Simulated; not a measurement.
# Hf2CS2 MXene monolayer in a perpendicular field, part 2 of 2

Aim: how the Hf2CS2 MXene monolayer screens a field along its normal, and what the field does to its bands. A positive field points along +c.

Plane-wave DFT, PBE-D3(BJ), built-in PAW.

So far. Step 2 (Relaxation): The lattice constant a goes from 3.289 to 3.410 Å.

**3. Single point, field 0**

A sawtooth potential applies the field, turning back in the middle of the vacuum. With the dipole correction the typed value is the field outside the slab. The induced dipole is small, so the SCF threshold is tight.

The cell differs from the one that the last finished run ended in (c 43.420 → 23.755 Å).

Contents of input.yaml:

```yaml
crystal:
  lattice:
    - [3.4097657459, 0.0, 0.0]
    - [-1.7048828729, 2.9529437569, 0.0]
    - [0.0, 0.0, 23.7552392268]
  atoms:
    - { symbol: S, position: [0.3333333333, 0.6666666667, 0.3788637914] }
    - { symbol: Hf, position: [0.6666666667, 0.3333333333, 0.4445372601] }
    - { symbol: C, position: [0.0, 0.0, 0.5] }
    - { symbol: Hf, position: [0.3333333333, 0.6666666667, 0.5554627399] }
    - { symbol: S, position: [0.6666666667, 0.3333333333, 0.6211362086] }
kpoints:
  mp_grid: { grid: [18, 18, 1] }
  band_path:
    path: [[0, 0, 0], [0.5, 0, 0], [0.33333333, 0.33333333, 0], [0, 0, 0]]
    npoints: 16
hamiltonian:
  xc: pbe
  dispersion: d3bj
scf:
  occupations: { method: fermi_dirac, width: 0.02585 }
  convergence: { dr2_threshold: 1.0e-10 }
efield:
  axis: 3
  dipole_correction: true
  ramp_position: 0.97
  ramp_width: 0.06
  amplitude: 0
output:
  dos: { projected: true, e_range: [-6, 5] }
  write_potential: true
  write_density: true
  volumetric_format: npy
  elf: true
```

Launch:

```bash
$ dft run input.yaml --threads 2 --pin off --max-ram 3072MiB --backend cpu --events-out ev --progress --plain --runs-dir out
```

Numbers of over 12 decimals in the logs are rounded to 6 here.

Output:

```text
[...]
Crystal: 5 atoms, lattice volume = 239.188 Å³
Basis set: ecut = 420 eV, 4687 PW (Γ)
Bands: 41, of which v1, the nominal top of the filled ones, is band 34 counted from 1 (33 counted from 0)
Symmetry: 6 space group operations
k-points: 37 of 324 (time reversal used)
[...]
SCF iter   1: F=—  HF=-33505.266041 eV  |F-HF|=—  |Δ(HF+E_count)|=         —  Δρ=2.32e-3  dr2=4.56e-2  ethr=1.77e-3  p=-0.000 e·Å  D=-4.89e-14 V/Å  ΔV_dip=0.00 eV  dr2_dipole=3.77e-8  V_vac-E_F(+/−)=6.14/6.14 eV  ⟨swp⟩=8.6  Hψ=6932  notcnv=0
efield: sawtooth ramp at fractional position 0.9700 (set: `efield.ramp_position`, or a place that a band, a saddle search or an elastic batch's reference lends), width 0.0600; the density the first Hamiltonian is built on has a dipole p = -0.000 e·Å; the dipole correction subtracts the counter field D = -4.89e-14 V/Å, which shifts the + side's vacuum level by +0.00 eV against the − side's; the planar-averaged density in the ramp window peaks in size at 1.0e-5 e/Å³
[...]
SCF iter   2: F=—  HF=-33505.278866 eV  |F-HF|=—  |Δ(HF+E_count)|=   1.28e-2  Δρ=2.63e-3  dr2=9.88e-2  ethr=6.71e-5  p=-0.000 e·Å  D=-2.22e-5 V/Å  ΔV_dip=0.00 eV  dr2_dipole=7.97e-8  V_vac-E_F(+/−)=6.30/6.29 eV  ⟨swp⟩=4.0  Hψ=3584  notcnv=0  defer=62
[...]
SCF iter  10: F=-33505.265775 eV  HF=-33505.265775 eV  |F-HF|=0.00e0  |Δ(HF+E_count)|=  1.53e-10  Δρ=9.56e-8  dr2=3.39e-11  ethr=1.00e-12  p=0.000 e·Å  D=1.08e-7 V/Å  ΔV_dip=-0.00 eV  dr2_dipole=4.56e-13  V_vac-E_F(+/−)=6.13/6.13 eV  ⟨swp⟩=9.5  Hψ=6374  notcnv=0
SCF 1 converged in 10 iterations: F = -33505.265775 eV  dr2 = 3.39e-11
[...]
NSCF: frozen V_eff on 49 k-points
efield: sawtooth ramp at fractional position 0.9700 (kept from the solve that this one continues, or follows in the run), width 0.0600; the density the first Hamiltonian is built on has a dipole p = 0.000 e·Å; the dipole correction subtracts the counter field D = 1.08e-7 V/Å, which shifts the + side's vacuum level by -0.00 eV against the − side's; the planar-averaged density in the ramp window peaks in size at 1.0e-7 e/Å³
WARN: The output density's exchange-correlation potential varies sharply where the density is thin. Do not read a vacuum level from v_tot or v_xc, or from such a field of the output density. On a cell that repeats whose density bears no net charge and no dipole along the vacuum's axis use v_es (v_loc + v_h of the components); under efield.dipole_correction with no amplitude use v_es + v_field, which holds any externa [...]
SCF converged after 10 iterations
Free energy (F): -33505.265775 eV
[...]
Internal energy: -33505.264339 eV  (E = F + TS)
E sigma→0 (E₀):  -33505.265057 eV
Entropy (-TS):   -0.001436 eV (-0.287 meV/atom)
Fermi energy:    0.877620 eV
Dipole field:    D = -0.000001 V/Å  (p = -0.000001 e·Å, saw-weighted, corrected)
Work function:   Φ+ = 6.1285 eV   Φ− = 6.1285 eV
Levels:          The Fermi level and band energies are counted from a zero that moves with the ramp; work functions are not
[...]
--- Band table (eV; the first three rows and the last of 37) ---
  k-point 0: bands = [... 30 lower, -0.3661, 0.2494, 1.3573, 1.3573, 2.4945, 2.4945, 2.7522, 4.3248, ... 3 higher]
  k-point 1: bands = [... 30 lower, -0.3691, 0.3953, 0.9755, 1.1678, 2.4837, 2.6806, 2.8965, 4.3095, ... 3 higher]
  k-point 2: bands = [... 30 lower, -0.3860, 0.2041, 0.5077, 0.8164, 2.2451, 3.0205, 3.2350, 4.2484, ... 3 higher]
  k-point 36: bands = [... 30 lower, -1.5845, -1.3130, -1.2563, -1.2563, 3.7976, 3.7976, 3.8454, 5.5920, ... 3 higher]
```

It took 36 s on 2 threads of Arm Neoverse V2, shared host; peak memory 0.68 GiB; 71 s of CPU time.

In the SCF lines HF is the Harris–Foulkes energy and dr2 the Hartree energy of the density residual, in eV; the loop may stop once dr2 is under the threshold and the program's other checks hold. Hψ counts applications of the Hamiltonian.

This step gave:

| Item | Value |
| --- | --- |
| energy at zero smearing | -33505.2651 eV |
| work function, upper face | 6.128 eV |
| dipole along the normal | -9.55e-7 e·Å |

Running mean over a fixed 2.5 Å (it still follows the layers) of the planar mean; the ramp of the sawtooth is left out. Electron's electrostatic potential energy less the Fermi level against z:

| z (Å) | electron's electrostatic potential energy less the Fermi level (eV) |
| --- | --- |
| 3.0 | 6.13 |
| 3.5 | 6.13 |
| 4.0 | 6.13 |
| 4.5 | 6.13 |
| 5.0 | 6.13 |
| 5.5 | 6.12 |
| 6.0 | 6.11 |
| 6.5 | 6.02 |
| 7.0 | 5.60 |
| 7.5 | 4.01 |
| 8.0 | 1.66 |
| 8.5 | -0.699 |
| 9.0 | -3.44 |
| 9.5 | -6.49 |
| 10.0 | -7.95 |
| 10.5 | -8.09 |
| 11.0 | -8.29 |
| 11.5 | -8.12 |
| 12.0 | -8.05 |
| 12.5 | -8.24 |
| 13.0 | -8.20 |
| 13.5 | -8.04 |
| 14.0 | -7.52 |
| 14.5 | -5.06 |
| 15.0 | -1.98 |
| 15.5 | 0.431 |
| 16.0 | 2.85 |
| 16.5 | 4.95 |
| 17.0 | 5.88 |
| 17.5 | 6.08 |
| 18.0 | 6.12 |
| 18.5 | 6.13 |
| 19.0 | 6.13 |
| 19.5 | 6.13 |
| 20.0 | 6.13 |
| 20.5 | 6.13 |

The density of states has structure finer than the step of the table below, so its rows give means over 0.2 eV, whole bins alone (the curve runs from -6 to 1.99 eV). Peaks (eV: height): -4.07: 7.89, -3.77: 7.73, -3.44: 8.78, -2.72: 9.26, -2.66: 10.5, -2.47: 10.0, -1.84: 8.70.

The density of states by energy, zero at the Fermi level; means over each step:

| energy (eV) | density of states (states/eV a cell) |
| --- | --- |
| -5.8 | 0 |
| -5.6 | 0.155 |
| -5.4 | 0.745 |
| -5.2 | 1.02 |
| -5.0 | 1.28 |
| -4.8 | 1.48 |
| -4.6 | 2.05 |
| -4.4 | 1.91 |
| -4.2 | 3.49 |
| -4.0 | 3.21 |
| -3.8 | 3.61 |
| -3.6 | 2.51 |
| -3.4 | 5.42 |
| -3.2 | 3.77 |
| -3.0 | 2.45 |
| -2.8 | 4.13 |
| -2.6 | 8.90 |
| -2.4 | 6.65 |
| -2.2 | 4.69 |
| -2.0 | 4.56 |
| -1.8 | 4.80 |
| -1.6 | 4.63 |
| -1.4 | 4.20 |
| -1.2 | 4.13 |
| -1.0 | 2.95 |
| -0.8 | 2.34 |
| -0.6 | 1.61 |
| -0.4 | 1.35 |
| -0.2 | 0.674 |
| 0.0 | 0.891 |
| 0.2 | 0.917 |
| 0.4 | 0.866 |
| 0.6 | 0.843 |
| 0.8 | 0.919 |
| 1.0 | 0.997 |
| 1.2 | 1.09 |
| 1.4 | 1.43 |
| 1.6 | 1.39 |
| 1.8 | 1.18 |

Projected DOS per atom over height of the atomic layer and energy from the Fermi level. Layers: S Hf C Hf S from below.

Values in states/eV, 22 rows by 5 columns, each cell a mean:
```
0.11 0.42 0.10 0.42 0.11
0.14 0.49 0.11 0.49 0.14
0.12 0.34 0.09 0.34 0.12
0.12 0.28 0.08 0.28 0.12
0.15 0.23 0.10 0.23 0.15
0.18 0.20 0.11 0.20 0.18
0.34 0.10 0.23 0.10 0.34
0.60 0.18 0.46 0.18 0.60
1.08 0.30 0.72 0.30 1.08
1.43 0.48 0.51 0.48 1.43
1.42 0.63 0.63 0.63 1.42
1.23 0.72 0.93 0.72 1.23
1.69 1.48 2.10 1.48 1.69
0.67 0.54 0.73 0.54 0.67
1.26 0.55 0.62 0.55 1.26
0.79 0.52 0.63 0.52 0.79
0.89 0.55 0.49 0.55 0.89
0.42 0.43 0.53 0.43 0.42
0.24 0.36 0.45 0.36 0.24
0.17 0.26 0.29 0.26 0.17
0.08 0.13 0.13 0.13 0.08
0.00 0.00 0.00 0.00 0.00
```
Columns: height of the atomic layer (Å) from 9 to 14.8 (not evenly spaced); rows upwards: energy from the Fermi level (eV) from -5.96 to 1.96.

Electronic bands along the path, in eV, zero at the Fermi level:

| point | band 31 | band 32 | band 33 | band 34 | band 35 | band 36 | band 37 | band 38 |
| --- | --- | --- | --- | --- | --- | --- | --- | --- |
| Γ | -1.24 | -0.63 | 0.48 | 0.48 | 1.62 | 1.62 | 1.87 | 3.45 |
| halfway | -1.85 | -1.44 | -0.79 | -0.65 | 0.47 | 3.03 | 3.16 | 3.20 |
| M | -2.63 | -1.61 | -1.19 | -0.63 | -0.25 | 2.77 | 4.73 | 5.00 |
| halfway | -2.60 | -2.17 | -2.06 | -1.43 | 1.12 | 3.61 | 3.98 | 4.21 |
| K | -2.46 | -2.19 | -2.13 | -2.13 | 2.92 | 2.92 | 2.97 | 4.71 |
| halfway | -1.88 | -1.76 | -1.47 | -1.01 | 1.64 | 1.76 | 3.75 | 4.17 |
| Γ | -1.24 | -0.63 | 0.48 | 0.48 | 1.62 | 1.62 | 1.87 | 3.45 |

Electrostatic potential energy in the ca plane at fractional y = 0.333, with atoms of Hf and S within 0.2 Å of it. With pseudopotentials it is smooth inside the atoms' cores, unlike the true potential.

Ten even steps from '0' (-36 eV) to '9' (7 eV), each cell a mean:
```
99999999999999998864236888877875579999999999
99999999999999998730002688888730027999999999
99999999999999998610001588998611205999999999
99999999999999998620001688888710106999999999
99999999999999998751014788888852258999999999
99999999999999998876567888777787889999999999
99999999999999988888888887656788999999999999
99999999999999887888888887655689999999999999
99999999999999988887778888766788899999999999
```
Columns run along c (16.0 Å, from fractional 0.14 to 0.81 of the cell; values clipped at the 3rd and 97th percentile), rows up along a (3.4 Å). Atoms in or near the plane, at fractional coordinates: Hf at (0.44, 0.67), S at (0.62, 0.67).

Valence density in the ca plane at fractional y = 0.333, with atoms of Hf and S within 0.2 Å of it. It is the smooth field of the valence electrons, not physical close to the nuclei.

Values in e/Å³, 5 rows by 16 columns, each cell a mean:
```
 0  0  0  0  0  0  0  0  3  3  0  0  1  1  0  0
 0  0  0  0  0  0  0  0 14 12  0  0  1  1  0  0
 0  0  0  0  0  0  0  0  4  3  0  0  1  1  0  0
 0  0  0  0  0  0  0  0  0  0  0  0  0  0  0  0
 0  0  0  0  0  0  0  0  0  0  0  0  0  0  0  0
```
Columns run along c (16.0 Å, from fractional 0.07 to 0.75 of the cell), rows up along a (3.4 Å). Atoms in or near the plane, at fractional coordinates: Hf at (0.44, 0.67), S at (0.62, 0.67).

ELF in the ca plane at fractional y = 0.333, with atoms of Hf and S within 0.2 Å of it. It is the smooth field of the valence electrons, not physical close to the nuclei.

Ten even steps from '0' (0.00) to '9' (0.92), each cell a mean:
```
00000000000000000245642344224311258999864100
00000000000000000012213898512212478669986310
00000000000000000000015889721123686118997410
00000000000000000001115899611212587338997410
00000000000000000123322677313311378889985200
00000000000000001357763121245311136888642000
00000000000000013678886312577411112332100000
00000000000000014688887423677422111111000000
00000000000000012578874211366411114665420000
```
Columns run along c (16.0 Å, from fractional 0.07 to 0.75 of the cell), rows up along a (3.4 Å). Atoms in or near the plane, at fractional coordinates: Hf at (0.44, 0.67), S at (0.62, 0.67).

The work function of the upper face is 6.13 eV.

**4. Atoms held, field 0.1 V/Å**

Changes to input.yaml since step 3:

```diff
@@ -27,5 +27,4 @@
   ramp_width: 0.06
-  amplitude: 0
+  amplitude: 0.1
 output:
-  dos: { projected: true, e_range: [-6, 5] }
   write_potential: true
@@ -33,2 +32 @@
   volumetric_format: npy
-  elf: true
```

Output:

```text
[...]
Crystal: 5 atoms, lattice volume = 239.188 Å³
Basis set: ecut = 420 eV, 4687 PW (Γ)
Bands: 41, of which v1, the nominal top of the filled ones, is band 34 counted from 1 (33 counted from 0)
Symmetry: 6 space group operations
k-points: 37 of 324 (time reversal used)
[...]
k-point 0: bands = [... 30 lower, -0.3664, 0.2491, 1.3570, 1.3570, 2.4942, 2.4942, 2.7518, 4.3243, ... 3 higher]
  k-point 1: bands = [... 30 lower, -0.3694, 0.3950, 0.9753, 1.1675, 2.4834, 2.6803, 2.8961, 4.3092, ... 3 higher]
  k-point 2: bands = [... 30 lower, -0.3863, 0.2037, 0.5075, 0.8161, 2.2448, 3.0202, 3.2345, 4.2480, ... 3 higher]
  k-point 36: bands = [... 30 lower, -1.5818, -1.3133, -1.2677, -1.2449, 3.7970, 3.7976, 3.8451, 5.5899, ... 3 higher]
[key lines of the parts left out:]
SCF converged after 13 iterations
Free energy (F): -33505.267880 eV
Fermi energy:    0.877367 eV
Dipole field:    D = 0.031856 V/Å  (p = 0.042108 e·Å, saw-weighted, corrected)
```

Wall time 39 s (2 threads); peak memory 0.66 GiB; 76 s of CPU time.

The dipole is 0.0421 e·Å.

**5. Atoms held, field -0.1 V/Å**

Changes to input.yaml since step 4:

```diff
@@ -27,3 +27,3 @@
   ramp_width: 0.06
-  amplitude: 0.1
+  amplitude: -0.1
 output:
```

Output:

```text
[...]
Crystal: 5 atoms, lattice volume = 239.188 Å³
Basis set: ecut = 420 eV, 4687 PW (Γ)
Bands: 41, of which v1, the nominal top of the filled ones, is band 34 counted from 1 (33 counted from 0)
Symmetry: 6 space group operations
k-points: 37 of 324 (time reversal used)
[...]
k-point 0: bands = [... 30 lower, -0.3664, 0.2491, 1.3570, 1.3570, 2.4942, 2.4942, 2.7518, 4.3243, ... 3 higher]
  k-point 1: bands = [... 30 lower, -0.3694, 0.3950, 0.9753, 1.1675, 2.4834, 2.6803, 2.8961, 4.3092, ... 3 higher]
  k-point 2: bands = [... 30 lower, -0.3863, 0.2037, 0.5075, 0.8161, 2.2448, 3.0202, 3.2345, 4.2480, ... 3 higher]
  k-point 36: bands = [... 30 lower, -1.5818, -1.3133, -1.2677, -1.2449, 3.7970, 3.7976, 3.8451, 5.5899, ... 3 higher]
[key lines of the parts left out:]
SCF converged after 12 iterations
Free energy (F): -33505.267880 eV
Fermi energy:    0.877365 eV
Dipole field:    D = -0.031856 V/Å  (p = -0.042108 e·Å, saw-weighted, corrected)
```

Elapsed: 39 s, on 2 threads; peak memory 0.66 GiB; 77 s of CPU time.

The dipole is -0.0421 e·Å.

**6. Response, atoms held**

This step: plane-wave DFT, PBE-D3(BJ), built-in PAW; response to a field along the normal, atoms held.

The dipoles give the slope, and the difference of two potentials shows where the field is screened.

Numbers from this step:

* equivalent conductor thickness p/(ε₀AE): 7.567 Å
* distance between the outer atoms: 5.755 Å

Dipole of the cell against applied field:

| applied field (V/Å) | dipole of the cell (e·Å) |
| --- | --- |
| -0.1000 | -0.0421 |
| 0.0000 | -9.5e-7 |
| 0.1000 | 0.0421 |

Local field over the applied field, running mean. From the potentials at -0.1 and 0.1 V/Å; running mean over 2.5 Å. Table of local field over applied field by z:

z (Å), local field over applied field and a bar:
```
      4.5      0.999 ##############################
      5.0      0.998 ##############################
      5.5      0.993 ##############################
      6.0      0.977 #############################
      6.5      0.936 ############################
      7.0      0.840 #########################
      7.5      0.685 ####################
      8.0      0.506 ###############
      8.5      0.326 #########
      9.0      0.173 ####
      9.5      0.080 #
     10.0      0.048 
     10.5      0.037 
     11.0      0.039 
     11.5      0.041 
     12.0      0.042 
     12.5      0.041 
     13.0      0.037 
     13.5      0.041 
     14.0      0.059 #
     14.5      0.117 ##
     15.0      0.241 ######
     15.5      0.413 ############
     16.0      0.595 #################
     16.5      0.767 #######################
     17.0      0.895 ###########################
     17.5      0.961 #############################
     18.0      0.987 ##############################
     18.5      0.996 ##############################
     19.0      0.999 ##############################
     19.5      1.000 ##############################
```

The induced electron density oscillates, so the rows of the table below give means over windows of 1 Å about each position, cut where the curve ends. Its maxima inside the range that stand out by 2 % of the span (Å: e/Å³ per V/Å): 8.2: 0.00388, 11.1: 4.0e-4, 13.7: 6.9e-4. Its minima: 10.1: -6.9e-4, 12.6: -4.0e-4, 15.6: -0.00388.

Electrons, planar mean, per unit field. The induced electron density by z; means over each step:

| z (Å) | induced electron density (e/Å³ per V/Å) |
| --- | --- |
| 5 | 1.1e-5 |
| 6 | 1.2e-4 |
| 7 | 9.9e-4 |
| 8 | 0.00326 |
| 9 | 0.00105 |
| 10 | -2.7e-4 |
| 11 | 2.0e-4 |
| 12 | -5.0e-5 |
| 13 | -7.2e-5 |
| 14 | 1.2e-5 |
| 15 | -0.00167 |
| 16 | -0.00291 |
| 17 | -6.1e-4 |
| 18 | -6.8e-5 |
| 19 | -6.1e-6 |

By hand: between -0.1 and 0.1 V/Å the dipole changes by 0.08422 e·Å, a slope of 0.4211 e·Å²/V. A perfect conductor of thickness t has p = ε₀AEt, so t = 180.95 × 0.4211 / 10.069 = 7.57 Å (e/ε₀ = 180.95 V·Å, A in Å²).

The induced dipole is that of a conductor 7.57 Å thick.

**7. Summary of results**

| Property | Result |
| --- | --- |
| gap without field | none |
| work function, upper face | 6.13 eV |
| equivalent conductor thickness, atoms held | 7.57 Å |

In words: The induced dipole equals that of a perfect conductor 7.57 Å thick, while the outer atoms lie 5.76 Å apart. There is no gap over 0.03 eV, with or without the field. The main runs have no spin polarisation; a magnetic state could lie lower and would change these results. Spin-orbit coupling is left out, which matters for the bands of elements this heavy. The MXene's terminations sit over the metal atoms of its far layer; the site over carbon or nitrogen, which some compounds prefer, was not run.

[Logs are printed without paths, hosts, clocks, repeated set-up lines and the standing remarks that a program may print on its own settings, such as how far it seeks lower states.]

[Hosts, paths, dates, database ids (printed as entryN), source tags and the programs' standing remarks are cut or masked in the printed files.]

[Maps of the electrostatic potential energy from the program leave out the sawtooth potential of an applied field or a dipole correction, so their vacuum need not be flat; planar profiles and work functions include it.]

[The density of states shown here was stored with 400 of the rows of the run's finer table, so its peaks can read low, often by over a quarter, or be missed, and its means over a window can be off by a tenth or more.]
